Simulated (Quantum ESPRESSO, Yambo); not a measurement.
# SnS2 (1T monolayer): G0W0 with Yambo, start to end, part 2 of 3

How does a plane-wave GW calculation on SnS2 (1T monolayer) run from the first input to the gap?

Quantum ESPRESSO 7.5 and Yambo 5.3.0; PBE and many-body steps on it, plane waves. Known limits of the many-body steps: not at the basis limit.

So far. Step 2 (Ground state): The gap is indirect, with the least direct gap 0.22 eV higher. Step 3 (Bands along the symmetry lines): The gap is 1.568 eV, −0.063 eV from the run before at this level.

## Step 4: Empty states on the mesh, 6×6×1 mesh, 316 bands

Level of this step: DFT, PBE with spin-orbit coupling, plane waves, norm-conserving pseudopotentials (Quantum ESPRESSO).

The sums over transitions need many empty states on a uniform mesh; this step solves for them.

pw.in

```
&control
  calculation = 'nscf'
  prefix = 'x'
  outdir = 'o'
  pseudo_dir = 'pseudo'
/
&system
  ibrav = 0
  nat = 3
  ntyp = 2
  ecutwfc = 84.0
  nbnd = 316
  force_symmorphic = .true.
  noncolin = .true.
  lspinorb = .true.
/
&electrons
  conv_thr = 1e-9
  electron_maxstep = 80
  diago_full_acc = .true.
  diago_thr_init = 5e-6
/
ATOMIC_SPECIES
  Sn 118.71 Sn.upf
  S 32.06 S.upf
CELL_PARAMETERS angstrom
  3.7049653027 -0.0000000002 0.0000000000
  -1.8524826512 3.2085940724 0.0000000000
  0.0000000000 0.0000000000 15.0000000000
ATOMIC_POSITIONS crystal
  Sn 0.0000000000 0.0000000000 0.5000000000
  S 0.3333333333 0.6666666667 0.5986856542
  S 0.6666666667 0.3333333333 0.4013143458
K_POINTS automatic
  6 6 1 0 0 0
```

The run is started by

```console
OMP_NUM_THREADS=1 mpirun -n 8 pw.x -nk 4 -in pw.in > pw.out
```

The program printed:

```text
[banner, memory and clock lines left out]
Program PWSCF v.7.5 starts

     Atomic positions and unit cell read from directory:
     o/x.save/

     Message from routine setup:
     using ibrav=0 with symmetry is DISCOURAGED, use correct ibrav instead

     bravais-lattice index     =            0
     lattice parameter (alat)  =       7.0014  a.u.
     unit-cell volume          =    1203.3356 (a.u.)^3
     number of atoms/cell      =            3
     number of atomic types    =            2
     number of electrons       =        34.00
     number of Kohn-Sham states=          316
     kinetic-energy cutoff     =      84.0000  Ry
     charge density cutoff     =     336.0000  Ry
     Exchange-correlation= PBE
                           (   1   4   3   4   0   0   0)
     Non magnetic calculation with spin-orbit

     celldm(1)=   7.001370  celldm(2)=   0.000000  celldm(3)=   0.000000
     celldm(4)=   0.000000  celldm(5)=   0.000000  celldm(6)=   0.000000

     crystal axes: (cart. coord. in units of alat)
               a(1) = (   1.000000  -0.000000   0.000000 )
               a(2) = (  -0.500000   0.866025   0.000000 )
               a(3) = (   0.000000   0.000000   4.048621 )

     reciprocal axes: (cart. coord. in units 2 pi/alat)
               b(1) = (  1.000000  0.577350 -0.000000 )
               b(2) = (  0.000000  1.154701 -0.000000 )
               b(3) = ( -0.000000 -0.000000  0.246998 )
     Pseudo is Norm-conserving + core correction, Zval = 22.0
     Generated using ONCVPSP code by D. R. Hamann
     Using radial grid of 1668 points, 10 beta functions with:
     Pseudo is Norm-conserving + core correction, Zval =  6.0
     Generated using ONCVPSP code by D. R. Hamann
     Using radial grid of 1146 points, 10 beta functions with:
     Sn               22.00   118.71000     Sn( 1.00)
     S                 6.00    32.06000     S ( 1.00)

     12 Sym. Ops., with inversion, found

   Cartesian axes

     site n.     atom                  positions (alat units)
         1        Sn     tau(   1) = (   0.0000000   0.0000000   2.0243105  )
         2        S      tau(   2) = (  -0.0000000   0.5773503   2.4238513  )
         3        S      tau(   3) = (   0.5000000   0.2886751   1.6247697  )

     number of k points=     7
                       cart. coord. in units 2pi/alat
        k(    1) = (   0.0000000   0.0000000   0.0000000), wk =   0.0277778
        k(    2) = (   0.0000000   0.1924501   0.0000000), wk =   0.1666667
        k(    3) = (   0.0000000   0.3849002   0.0000000), wk =   0.1666667
        k(    4) = (  -0.0000000  -0.5773503   0.0000000), wk =   0.0833333
        k(    5) = (   0.1666667   0.2886751   0.0000000), wk =   0.1666667
        k(    6) = (   0.1666667   0.4811252   0.0000000), wk =   0.3333333
        k(    7) = (   0.3333333   0.5773503   0.0000000), wk =   0.0555556

     Dense  grid:   125187 G-vectors     FFT dimensions: (  45,  45, 180)

     The potential is recalculated from file :
     o/x.save/charge-density

     Starting wfcs are   42 randomized atomic wfcs +  274 random wfcs

     Band Structure Calculation

     End of band structure calculation

          k = 0.0000 0.0000 0.0000 ( 15641 PWs)   bands (ev):

  -130.1246-130.1246 -91.1767 -91.1767 -83.6128 -83.6128 -83.6109 -83.6109
   -22.8035 -22.8035 -22.7801 -22.7801 -21.7839 -21.7839 -21.7460 -21.7460
   -21.7417 -21.7417 -14.6930 -14.6930 -13.0112 -13.0112  -6.2707  -6.2707
    -2.2268  -2.2268  -1.9826  -1.9826  -1.8652  -1.8652  -1.5948  -1.5948
[...]
[... 28 further rows ...]
[...]
49.3666  49.3666  49.7508  49.7509

          k = 0.0000 0.1925 0.0000 ( 15646 PWs)   bands (ev):

  -130.1246-130.1246 -91.1767 -91.1767 -83.6129 -83.6129 -83.6109 -83.6109
[...]
[... 28 further rows ...]
[...]
49.7377  49.7377  49.8356  49.8356

          k = 0.0000 0.3849 0.0000 ( 15634 PWs)   bands (ev):

  -130.1246-130.1246 -91.1767 -91.1767 -83.6131 -83.6131 -83.6109 -83.6109
[...]
13.4455  13.4455  15.1599  15.1599  15.4744  15.4744  15.8617  15.8617
     [... 28 further rows ...]
    47.8088  47.8088  48.0373  48.0373  48.3597  48.3597  48.6868  48.6868
    49.0101  49.0101  49.4406  49.4406

          k =-0.0000-0.5774 0.0000 ( 15632 PWs)   bands (ev):

     [... further k-points ...]

     highest occupied, lowest unoccupied level (ev):    -1.4691    0.0985

     XML data file, pseudopotentials, collected wavefunctions
```

It took 5.1 min on 8 MPI ranks of Arm Neoverse N1, shared host; peak memory 3.8 GiB; 41 min of CPU time.

Numbers from this step:

```
gap                                                           : 1.568 eV
k of the valence top                                          : 0, 0.1667, 0
k of the conduction bottom                                    : 0, -0.5, 0
least direct gap                                              : 1.800 eV
k points computed                                             : 7
lowest point of the top converged band, above the valence top : 49.13 eV
```

On this mesh the gap is 1.568 eV.

## Step 5: Conversion and set-up

This step: Yambo 5.3.0; conversion and set-up on PBE with spin-orbit coupling, plane waves, norm-conserving pseudopotentials.

The states are converted to the many-body program's format and the q mesh is built.

The run is started by

```console
(cd o/x.save; p2y > p2y.log; mv SAVE ../..); yambo > setup.log
```

The program printed:

```text
 Yambo, version 5.3.0

 [02] CORE Variables Setup
 =========================

  [02.01] Unit cells
  ==================

  Cell kind             :  HCP
  Atoms in the cell     :  Sn  S
  number of Sn atoms    :  1
  number of S  atoms    :  2

  List of atomic masses
  Mass of Sn    :  118.7100
  Mass of S     :  32.06000

  List of atomic coordinates    : [cc]
  Sn1       :   0.00000   0.00000  14.17295  order 1
  S1       : -0.16110E-09   4.0422       16.970      order 2
  S2       :   3.50068   2.02112  11.37561  order 3

  Alat factors          :   7.00137   6.06336  28.34589 [a.u.]
  Direct lattice volume :   1203.34    [a.u.]
  Direct lattice vectors:  A[ 1 ]  A[ 2 ]  A[ 3 ]
   A[ 1 ]:   1.0000     -0.62333E-10   0.0000      [iru]
    7.0014     -0.37795E-09   0.0000      [cc]
   A[ 2 ]: -0.500000  1.000000  0.000000  [iru]
  -3.500685  6.063364  0.000000  [cc]
   A[ 3 ]:  0.000000  0.000000  1.000000  [iru]
    0.00000   0.00000  28.34589  [cc]

  Recip. lattice volume :  0.206136 [a.u.]
  Recip. lattice vectors:  B[ 1 ]  B[ 2 ]  B[ 3 ]
   B[ 1 ]:  1.000000  0.500000  0.000000  [iku]
   0.897422  0.518127 -0.000000  [cc]
   B[ 2 ]:  0.62333E-10   1.0000       0.0000      [iku]
   0.55939E-10   1.0363      -0.0000      [cc]
   B[ 3 ]:  0.000000  0.000000  1.000000  [iku]
  -0.000000 -0.000000  0.221661  [cc]

  [02.02] Symmetries
  ==================

  Inversion symmetry    : yes
  Spatial inversion     : yes
  Inversion index       :   7
  K-space Time-reversal : no
  Magnetic symmetries   : no
  Group table correct   : yes
  Symmetries units      :  [cc]

   [S  1]:   1.0000      0.29294E-26   0.0000     -0.13273E-16   1.0000       0.0000       0.0000       0.0000       1.0000
   [S  2]:   1.0000     -0.10796E-09   0.0000     -0.93499E-10  -1.0000       0.0000       0.0000       0.0000      -1.0000
   [S  3]: -0.500000  0.866025  0.000000 -0.866025 -0.500000  0.000000  0.000000  0.000000  1.000000
[...]
[S 11]:  0.500000  0.866025  0.000000  0.866025 -0.500000  0.000000  0.000000  0.000000  1.000000
   [S 12]:  0.500000 -0.866025  0.000000 -0.866025 -0.500000  0.000000  0.000000  0.000000  1.000000

  [02.03] Reciprocal space
  ========================

  nG shells         :   5606
  nG charge         :  125187
  nG WFs            :  18625
  nC WFs            :  15646
  G-vecs. in first 80 shells:  [ Number ]
     1    3    5    7    9   15   27   29   41
    53   55   67   79   81   93   95  101  113
   125  137  149  151  163  175  181  193  205
[...]
787   811   823   835   847   871   873   885
  ...
  Shell energy in first 80 shells:  [ mHa ]
[...]
4583.32      4604.33      4642.78      4688.71      4815.10      4832.20      4856.77      4930.47      4962.15
    5053.30      5120.23      5148.36      5225.27      5330.66      5352.01      5446.37      5527.54      5685.27
[...]
K/Q-points units:
  rlu = crystal or reduced units; cc = cartesian coordinates; iku = interal k-units

  K [1]          [rlu]:  0.000000  0.000000  0.000000
         WF components:  15641
  K [2]          [rlu]:  0.66256E-26  0.16667       0.0000
         WF components:  15646
  K [3]          [rlu]:  0.13251E-25  0.33333       0.0000
         WF components:  15634
  K [4]          [rlu]: -0.99134E-26 -0.50000       0.0000
         WF components:  15632
  K [5]          [rlu]:  0.166667  0.166667  0.000000
         WF components:  15636
  K [6]          [rlu]:  0.166667  0.333333  0.000000
         WF components:  15646
  K [7]          [rlu]:  0.333333  0.333333  0.000000
         WF components:  15642

  [02.05] Energies & Occupations
  ==============================

  [X] === General ===
  [X] Electronic Temperature                        :  0.000000  0.000000 [eV K]
  [X] Bosonic    Temperature                        :  0.000000  0.000000 [eV K]
  [X] Finite Temperature mode                       : no
  [X] El. density                                   :  0.19067E+24 [cm-3]
  [X] Fermi Level                                   : -1.469095 [eV]

  [X] === Gaps and Widths ===
  [X] Conduction Band Min                           :  1.567568 [eV]
  [X] Valence Band Max                              :  0.000000 [eV]
  [X] Filled Bands                                  :   34
  [X] Empty Bands                                   :   35  316
  [X] Direct Gap                                    :  1.800313 [eV]
  [X] Direct Gap localized at k                     :   4
  [X] Indirect Gap                                  :  1.567568 [eV]
  [X] Indirect Gap between kpts                     :   2   4
  [X] Last valence band width                       :  0.556889 [eV]
  [X] 1st conduction band width                     :  1.271889 [eV]

  E @ K [1]:  [eV]
  -128.6555 -128.6555  -89.7076  -89.7076  -82.1437  -82.1437  -82.1418  -82.1418
[...]
occ @ K [1]
[...]
E @ K [2]:  [eV]
[...]
occ @ K [2]
[...]
E @ K [3]:  [eV]
[...]
occ @ K [3]
[...]
E @ K [4]:  [eV]
[...]
occ @ K [4]
[...]
E @ K [5]:  [eV]
[...]
occ @ K [5]
[...]
E @ K [6]:  [eV]
[...]
occ @ K [6]
[...]
E @ K [7]:  [eV]
[...]
occ @ K [7]
[...]
0.000000  0.000000  0.000000  0.000000  0.000000  0.000000  0.000000  0.000000
   0.000000  0.000000  0.000000  0.000000  0.000000  0.000000  0.000000  0.000000

 [03] Transferred momenta grid and indexing
 ==========================================

 IBZ Q-points                                      :   7
 BZ  Q-points                                      :   36

 K/Q-points units:
 rlu = crystal or reduced units; cc = cartesian coordinates; iku = interal k-units

 Q [1]          [rlu]:  0.000000  0.000000  0.000000
 Q [2]          [rlu]: -0.25544E-17  0.16667       0.0000
 Q [3]          [rlu]: -0.51087E-17  0.33333       0.0000
 Q [4]          [rlu]:  0.76631E-17 -0.50000       0.0000
 Q [5]          [rlu]:  0.166667  0.166667  0.000000
 Q [6]          [rlu]:  0.166667  0.333333  0.000000
 Q [7]          [rlu]:  0.333333  0.333333  0.000000

  [03.01] X indexes
  =================

   [03.01.01] Sigma indexes
   ========================

 [06] Game Over & Game summary
```

Hardware: 1 MPI rank.

(Continued in part 3 of 3.)

[Paths, hosts, dates, memory and timing lines, banners, echoed tables and standing remarks are left out of the program output.]

[Logs are printed without paths, hosts, clocks, repeated set-up lines and the standing remarks that a program may print on its own settings, such as how far it seeks lower states.]

[Runs of the session that timed out or met a known fault of the program may be left out.]

[Hosts, paths, dates, database ids (printed as entryN), source tags and the programs' standing remarks are cut or masked in the printed files.]
